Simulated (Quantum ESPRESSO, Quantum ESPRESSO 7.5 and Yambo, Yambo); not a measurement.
**Quasiparticle gap of BiTeI (1T monolayer (Janus)) in Yambo**

Wanted: ground state, empty states, screening and self-energy for BiTeI (1T monolayer (Janus)).

Main program and level: Quantum ESPRESSO 7.5 and Yambo 5.3.0; PBE and many-body steps on it, plane waves.

### Step 1. The starting structure

The cell holds 3 atoms: 1 Bi, 1 Te and 1 I. Cell: a = 4.427 Å, b = 4.427 Å, c = 16.000 Å, α = 90.0°, β = 90.0°, γ = 120.0°. Vacuum lies along c.

The structure was relaxed with PBE. The runs that relaxed it are not among those shown. Spin-orbit coupling is left out unless a step names it.

### Step 2. Ground state

This step: Quantum ESPRESSO 7.5; DFT, PBE, plane waves, norm-conserving pseudopotentials.

The ground-state density comes first.

Input file pw.in:

```
&control
  calculation = 'scf'
  prefix = 'x'
  outdir = 'o'
  pseudo_dir = 'pseudo'
/
&system
  ibrav = 0
  nat = 3
  ntyp = 3
  ecutwfc = 88.0
  nbnd = 41
  force_symmorphic = .true.
/
&electrons
  conv_thr = 1e-10
  electron_maxstep = 80
  mixing_beta = 0.5
/
ATOMIC_SPECIES
  Bi 208.98 Bi.upf
  Te 127.6 Te.upf
  I 126.9 I.upf
CELL_PARAMETERS angstrom
  4.4266797409 0.0000000003 0.0000000000
  -2.2133398707 3.8336171099 0.0000000000
  0.0000000000 0.0000000000 16.0000000000
ATOMIC_POSITIONS crystal
  Bi 0.0000000000 0.0000000000 0.5075591276
  Te 0.3333333333 0.6666666667 0.6141496707
  I 0.6666666667 0.3333333333 0.3782912017
K_POINTS automatic
  9 9 1 0 0 0
```

Command:

```bash
$ OMP_NUM_THREADS=1 mpirun -n 8 pw.x -nk 8 -in pw.in > pw.out
```

The log of the run:

```text
Program PWSCF v.7.5 starts

     This program is part of the open-source Quantum ESPRESSO suite
     for quantum simulation of materials; please cite
         "P. Giannozzi et al., J. Phys.:Condens. Matter 21 395502 (2009);
         "P. Giannozzi et al., J. Phys.:Condens. Matter 29 465901 (2017);
         "P. Giannozzi et al., J. Chem. Phys. 152 154105 (2020);
     in publications or presentations arising from this work. More details at
     Message from routine setup:
     using ibrav=0 with symmetry is DISCOURAGED, use correct ibrav instead

     G-vector sticks info

     bravais-lattice index     =            0
     lattice parameter (alat)  =       8.3652  a.u.
     unit-cell volume          =    1832.3289 (a.u.)^3
     number of atoms/cell      =            3
     number of atomic types    =            3
     number of electrons       =        72.00
     number of Kohn-Sham states=           41
     kinetic-energy cutoff     =      88.0000  Ry
     charge density cutoff     =     352.0000  Ry
     scf convergence threshold =      1.0E-10
     mixing beta               =       0.5000
     number of iterations used =            8  plain     mixing
     Exchange-correlation= PBE
                           (   1   4   3   4   0   0   0)

     celldm(1)=   8.365212  celldm(2)=   0.000000  celldm(3)=   0.000000
     celldm(4)=   0.000000  celldm(5)=   0.000000  celldm(6)=   0.000000

     crystal axes: (cart. coord. in units of alat)
               a(1) = (   1.000000   0.000000   0.000000 )
               a(2) = (  -0.500000   0.866025   0.000000 )
               a(3) = (   0.000000   0.000000   3.614447 )

     reciprocal axes: (cart. coord. in units 2 pi/alat)
               b(1) = (  1.000000  0.577350 -0.000000 )
               b(2) = ( -0.000000  1.154701  0.000000 )
               b(3) = (  0.000000 -0.000000  0.276667 )
     Pseudo is Norm-conserving + core correction, Zval = 23.0
     Generated using ONCVPSP code by D. R. Hamann
     Using radial grid of 1484 points,  7 beta functions with:
     Pseudo is Norm-conserving + core correction, Zval = 24.0
     Generated using ONCVPSP code by D. R. Hamann
     Using radial grid of 1294 points,  8 beta functions with:
     Pseudo is Norm-conserving + core correction, Zval = 25.0
     Generated using ONCVPSP code by D. R. Hamann
     Using radial grid of 1188 points,  8 beta functions with:
     Bi               23.00   208.98000     Bi( 1.00)
     Te               24.00   127.60000     Te( 1.00)
     I                25.00   126.90000     I ( 1.00)

      6 Sym. Ops. (no inversion) found

   Cartesian axes

     site n.     atom                  positions (alat units)
         1        Bi     tau(   1) = (   0.0000000   0.0000000   1.8345456  )
         2        Te     tau(   2) = (  -0.0000000   0.5773503   2.2198115  )
         3        I      tau(   3) = (   0.5000000   0.2886751   1.3673136  )

     number of k points=    12
                       cart. coord. in units 2pi/alat
        k(    1) = (   0.0000000   0.0000000   0.0000000), wk =   0.0246914
        k(    2) = (  -0.0000000   0.1283001   0.0000000), wk =   0.1481481
        k(    3) = (  -0.0000000   0.2566001   0.0000000), wk =   0.1481481
        k(    4) = (  -0.0000000   0.3849002   0.0000000), wk =   0.1481481
        k(    5) = (  -0.0000000   0.5132002   0.0000000), wk =   0.1481481
        k(    6) = (   0.1111111   0.1924501   0.0000000), wk =   0.1481481
        k(    7) = (   0.1111111   0.3207501   0.0000000), wk =   0.2962963
        k(    8) = (   0.1111111   0.4490502   0.0000000), wk =   0.2962963
        k(    9) = (   0.1111111   0.5773503   0.0000000), wk =   0.1481481
        k(   10) = (   0.2222222   0.3849002   0.0000000), wk =   0.1481481
        k(   11) = (   0.2222222   0.5132002   0.0000000), wk =   0.2962963
        k(   12) = (   0.3333333   0.5773503   0.0000000), wk =   0.0493827

     Dense  grid:   203983 G-vectors     FFT dimensions: (  50,  50, 192)

     Initial potential from superposition of free atoms

     starting charge      71.9989, renormalised to      72.0000
     Starting wfcs are   39 randomized atomic wfcs +    2 random wfcs

     per-process dynamical memory:   171.7 Mb

     Self-consistent Calculation

     iteration #  1     ecut=    88.00 Ry     beta= 0.50

     Threshold (ethr) on eigenvalues was too large:
     Diagonalizing with lowered threshold

     total energy              =   -1651.04845063 Ry
     estimated scf accuracy    <       0.08230365 Ry

     iteration #  2     ecut=    88.00 Ry     beta= 0.50

     total energy              =   -1651.06025345 Ry
     estimated scf accuracy    <       0.08425175 Ry

     iteration #  3     ecut=    88.00 Ry     beta= 0.50

     total energy              =   -1651.07310850 Ry
     estimated scf accuracy    <       0.02477520 Ry

     iteration #  4     ecut=    88.00 Ry     beta= 0.50

     total energy              =   -1651.07695906 Ry
     estimated scf accuracy    <       0.00659700 Ry

     iteration #  5     ecut=    88.00 Ry     beta= 0.50

     total energy              =   -1651.07772061 Ry
     estimated scf accuracy    <       0.00015739 Ry

     iteration #  6     ecut=    88.00 Ry     beta= 0.50

     total energy              =   -1651.07773696 Ry
     estimated scf accuracy    <       0.00001087 Ry

     iteration #  7     ecut=    88.00 Ry     beta= 0.50

     total energy              =   -1651.07773883 Ry
     estimated scf accuracy    <       0.00000069 Ry

     iteration #  8     ecut=    88.00 Ry     beta= 0.50

     total energy              =   -1651.07773899 Ry
     estimated scf accuracy    <       0.00000005 Ry

     iteration #  9     ecut=    88.00 Ry     beta= 0.50

     total energy              =   -1651.07773900 Ry
     estimated scf accuracy    <          4.7E-09 Ry

     iteration # 10     ecut=    88.00 Ry     beta= 0.50

     total energy              =   -1651.07773900 Ry
     estimated scf accuracy    <          1.6E-10 Ry

     iteration # 11     ecut=    88.00 Ry     beta= 0.50

     End of self-consistent calculation

          k = 0.0000 0.0000 0.0000 ( 25531 PWs)   bands (ev):

  -174.3246-158.4081-153.1216-121.2885-121.2654-121.2654-108.4371-108.4371
  -108.4129 -91.2014 -91.1998 -91.1998 -43.9466 -43.9409 -43.9409 -43.9218
   -43.9218 -35.6974 -35.6974 -35.6758 -35.6758 -35.6669 -22.4573 -22.4573
   -22.4536 -22.4487 -22.4487 -12.4166 -11.0740  -7.9957  -1.5893  -0.9942
    -0.9942  -0.3834  -0.3678  -0.3678   1.5470   2.2813   2.2813   5.1371
     5.6810

          k =-0.0000 0.1283 0.0000 ( 25621 PWs)   bands (ev):

  -174.3246-158.4082-153.1216-121.2885-121.2654-121.2654-108.4372-108.4372
  -108.4129 -91.2014 -91.1998 -91.1998 -43.9479 -43.9421 -43.9415 -43.9232
   -43.9230 -35.6976 -35.6975 -35.6760 -35.6759 -35.6670 -22.4581 -22.4561
   -22.4528 -22.4494 -22.4487 -12.3347 -11.0271  -8.0853  -1.8657  -1.3621
    -1.2010  -0.8082  -0.3716  -0.0237   1.8963   2.4194   2.4618   5.3400
     5.7125

          k =-0.0000 0.2566 0.0000 ( 25590 PWs)   bands (ev):

  -174.3246-158.4082-153.1216-121.2885-121.2654-121.2654-108.4372-108.4371
  -108.4129 -91.2014 -91.1998 -91.1998 -43.9478 -43.9417 -43.9412 -43.9226
   -43.9223 -35.6975 -35.6971 -35.6759 -35.6759 -35.6669 -22.4604 -22.4533
   -22.4518 -22.4498 -22.4484 -12.1052 -10.8974  -8.3607  -2.5853  -1.8218
    -1.5932  -1.0047  -0.4490  -0.1553   2.1195   2.8227   3.1137   5.5495
     5.8240

          k =-0.0000 0.3849 0.0000 ( 25550 PWs)   bands (ev):

     [... further k-points ...]

     highest occupied, lowest unoccupied level (ev):     0.0126    1.5470

!    total energy              =   -1651.07773900 Ry
     estimated scf accuracy    <          2.3E-11 Ry

     The total energy is the sum of the following terms:
     one-electron contribution =   -3510.53627947 Ry
     hartree contribution      =    1693.89565891 Ry
     xc contribution           =    -223.07879458 Ry
     ewald contribution        =     388.64167614 Ry

     convergence has been achieved in  11 iterations

     XML data file, charge density, pseudopotentials, collected wavefunctions

=------------------------------------------------------------------------------=
   JOB DONE.
=------------------------------------------------------------------------------=
```

It took 40 s on 8 MPI ranks of Arm Neoverse V2, shared host; peak memory 2.1 GiB; 5.3 min of CPU time.

Numbers from this step:

```
total energy               : -22464.0570 eV
gap                        : 1.534 eV
k of the valence top       : 0.1111, 0.1111, 0
k of the conduction bottom : 0, 0, 0
least direct gap           : 1.915 eV
```

The gap is indirect, with the least direct gap 0.38 eV higher.

### Step 3. Bands along the symmetry lines

Levels along a band path, at the cheap level, show where the edges lie and whether the meshes to come will hold them.

Input file pw.in:

```
&control
  calculation = 'bands'
  prefix = 'x'
  outdir = 'o'
  pseudo_dir = 'pseudo'
/
&system
  ibrav = 0
  nat = 3
  ntyp = 3
  ecutwfc = 88.0
  nbnd = 42
  force_symmorphic = .true.
/
&electrons
  conv_thr = 1e-9
  electron_maxstep = 80
  diago_full_acc = .true.
  diago_thr_init = 5e-6
/
ATOMIC_SPECIES
  Bi 208.98 Bi.upf
  Te 127.6 Te.upf
  I 126.9 I.upf
CELL_PARAMETERS angstrom
  4.4266797409 0.0000000003 0.0000000000
  -2.2133398707 3.8336171099 0.0000000000
  0.0000000000 0.0000000000 16.0000000000
ATOMIC_POSITIONS crystal
  Bi 0.0000000000 0.0000000000 0.5075591276
  Te 0.3333333333 0.6666666667 0.6141496707
  I 0.6666666667 0.3333333333 0.3782912017
K_POINTS crystal
  25
  0.00000000 0.00000000 0.00000000 1
  0.06250000 0.00000000 0.00000000 1
  0.12500000 0.00000000 0.00000000 1
  0.18750000 0.00000000 0.00000000 1
  0.25000000 0.00000000 0.00000000 1
  0.31250000 0.00000000 0.00000000 1
  0.37500000 0.00000000 0.00000000 1
  0.43750000 0.00000000 0.00000000 1
  0.50000000 0.00000000 0.00000000 1
  0.47916667 0.04166667 0.00000000 1
  0.45833333 0.08333333 0.00000000 1
  0.43750000 0.12500000 0.00000000 1
  0.41666666 0.16666666 0.00000000 1
  0.39583333 0.20833333 0.00000000 1
  0.37500000 0.25000000 0.00000000 1
  0.35416666 0.29166666 0.00000000 1
  0.33333333 0.33333333 0.00000000 1
  0.29166666 0.29166666 0.00000000 1
  0.25000000 0.25000000 0.00000000 1
  0.20833333 0.20833333 0.00000000 1
  0.16666666 0.16666666 0.00000000 1
  0.12500000 0.12500000 0.00000000 1
  0.08333333 0.08333333 0.00000000 1
  0.04166667 0.04166667 0.00000000 1
  0.00000000 0.00000000 0.00000000 1
```

The log of the run:

```text
[banner, memory and clock lines left out]
Program PWSCF v.7.5 starts

     Atomic positions and unit cell read from directory:
     o/x.save/

     Message from routine setup:
     using ibrav=0 with symmetry is DISCOURAGED, use correct ibrav instead

     G-vector sticks info

     bravais-lattice index     =            0
     lattice parameter (alat)  =       8.3652  a.u.
     unit-cell volume          =    1832.3289 (a.u.)^3
     number of atoms/cell      =            3
     number of atomic types    =            3
     number of electrons       =        72.00
     number of Kohn-Sham states=           42
     kinetic-energy cutoff     =      88.0000  Ry
     charge density cutoff     =     352.0000  Ry
     Exchange-correlation= PBE
                           (   1   4   3   4   0   0   0)

     celldm(1)=   8.365212  celldm(2)=   0.000000  celldm(3)=   0.000000
     celldm(4)=   0.000000  celldm(5)=   0.000000  celldm(6)=   0.000000

     crystal axes: (cart. coord. in units of alat)
               a(1) = (   1.000000   0.000000   0.000000 )
               a(2) = (  -0.500000   0.866025   0.000000 )
               a(3) = (   0.000000   0.000000   3.614447 )

     reciprocal axes: (cart. coord. in units 2 pi/alat)
               b(1) = (  1.000000  0.577350 -0.000000 )
               b(2) = ( -0.000000  1.154701  0.000000 )
               b(3) = (  0.000000 -0.000000  0.276667 )
     Pseudo is Norm-conserving + core correction, Zval = 23.0
     Generated using ONCVPSP code by D. R. Hamann
     Using radial grid of 1484 points,  7 beta functions with:
     Pseudo is Norm-conserving + core correction, Zval = 24.0
     Generated using ONCVPSP code by D. R. Hamann
     Using radial grid of 1294 points,  8 beta functions with:
     Pseudo is Norm-conserving + core correction, Zval = 25.0
     Generated using ONCVPSP code by D. R. Hamann
     Using radial grid of 1188 points,  8 beta functions with:
     Bi               23.00   208.98000     Bi( 1.00)
     Te               24.00   127.60000     Te( 1.00)
     I                25.00   126.90000     I ( 1.00)

      6 Sym. Ops. (no inversion) found

   Cartesian axes

     site n.     atom                  positions (alat units)
         1        Bi     tau(   1) = (   0.0000000   0.0000000   1.8345456  )
         2        Te     tau(   2) = (  -0.0000000   0.5773503   2.2198115  )
         3        I      tau(   3) = (   0.5000000   0.2886751   1.3673136  )

     number of k points=    25
                       cart. coord. in units 2pi/alat
        k(    1) = (   0.0000000   0.0000000   0.0000000), wk =   0.0800000
        k(    2) = (   0.0625000   0.0360844   0.0000000), wk =   0.0800000
        k(    3) = (   0.1250000   0.0721688   0.0000000), wk =   0.0800000
[...]
[... 13 further rows ...]
        k(   24) = (   0.0416667   0.0721688   0.0000000), wk =   0.0800000
        k(   25) = (   0.0000000   0.0000000   0.0000000), wk =   0.0800000

     Dense  grid:   203983 G-vectors     FFT dimensions: (  50,  50, 192)

     The potential is recalculated from file :
     o/x.save/charge-density

     Starting wfcs are   39 randomized atomic wfcs +    3 random wfcs

     Band Structure Calculation

     End of band structure calculation

          k = 0.0000 0.0000 0.0000 ( 25531 PWs)   bands (ev):

  -174.3246-158.4081-153.1216-121.2885-121.2654-121.2654-108.4371-108.4371
  -108.4129 -91.2014 -91.1998 -91.1998 -43.9465 -43.9409 -43.9409 -43.9218
   -43.9218 -35.6974 -35.6974 -35.6758 -35.6758 -35.6669 -22.4573 -22.4573
   -22.4536 -22.4487 -22.4487 -12.4166 -11.0740  -7.9957  -1.5893  -0.9941
[...]
5.6809   6.4834

          k = 0.0625 0.0361 0.0000 ( 25581 PWs)   bands (ev):

  -174.3246-158.4081-153.1216-121.2885-121.2654-121.2654-108.4371-108.4371
[...]
5.6936   6.5532

          k = 0.1250 0.0722 0.0000 ( 25613 PWs)   bands (ev):

  -174.3246-158.4081-153.1216-121.2885-121.2654-121.2654-108.4371-108.4371
[...]
5.7173   6.3848

[...]
k = 0.0417 0.0722 0.0000 ( 25599 PWs)   bands (ev):

  -174.3246-158.4081-153.1216-121.2885-121.2654-121.2654-108.4371-108.4371
[...]
5.6975   6.5576

          k = 0.0000 0.0000 0.0000 ( 25531 PWs)   bands (ev):

  -174.3246-158.4081-153.1216-121.2885-121.2654-121.2654-108.4371-108.4371
[...]
-22.4536 -22.4487 -22.4487 -12.4166 -11.0740  -7.9957  -1.5893  -0.9941
    -0.9941  -0.3834  -0.3678  -0.3678   1.5470   2.2813   2.2813   5.1371
     5.6809   6.4834

     XML data file, pseudopotentials, collected wavefunctions
```

Elapsed: 16 s, on 8 MPI ranks; peak memory 1.9 GiB.

This step gave:

```yaml
gap: 1.524 eV
k_of_the_valence_top: 0.0833, 0.0833, 0
k_of_the_conduction_bottom: 0, 0, 0
least_direct_gap: 1.889 eV
```

The gap is 1.524 eV, −0.010 eV from the run before at this level.

Electronic bands along the path, in eV, zero at the top of the highest filled band:

```csv
point,band 33,band 34,band 35,band 36,band 37,band 38,band 39,band 40
Γ,-1.02,-0.41,-0.39,-0.39,1.52,2.26,2.26,5.11
halfway,-1.71,-1.02,-0.50,-0.29,2.16,2.88,3.21,5.48
M,-2.17,-1.22,-0.72,-0.68,2.33,3.19,3.37,5.02
halfway,-2.39,-1.09,-0.99,-0.46,2.88,3.08,3.44,5.55
K,-2.86,-1.11,-0.96,-0.48,2.94,3.35,3.65,6.78
halfway,-1.69,-1.05,-0.78,-0.11,2.44,2.97,3.20,5.65
Γ,-1.02,-0.41,-0.39,-0.39,1.52,2.26,2.26,5.11
```

[end of part 1 of 3]

[Paths, hosts, dates, memory and timing lines, banners, echoed tables and standing remarks are left out of the program output.]

[Logs are printed without paths, hosts, clocks, repeated set-up lines and the standing remarks that a program may print on its own settings, such as how far it seeks lower states.]

[Runs of the session that timed out or met a known fault of the program may be left out.]

[Hosts, paths, dates, database ids (printed as entryN), source tags and the programs' standing remarks are cut or masked in the printed files.]
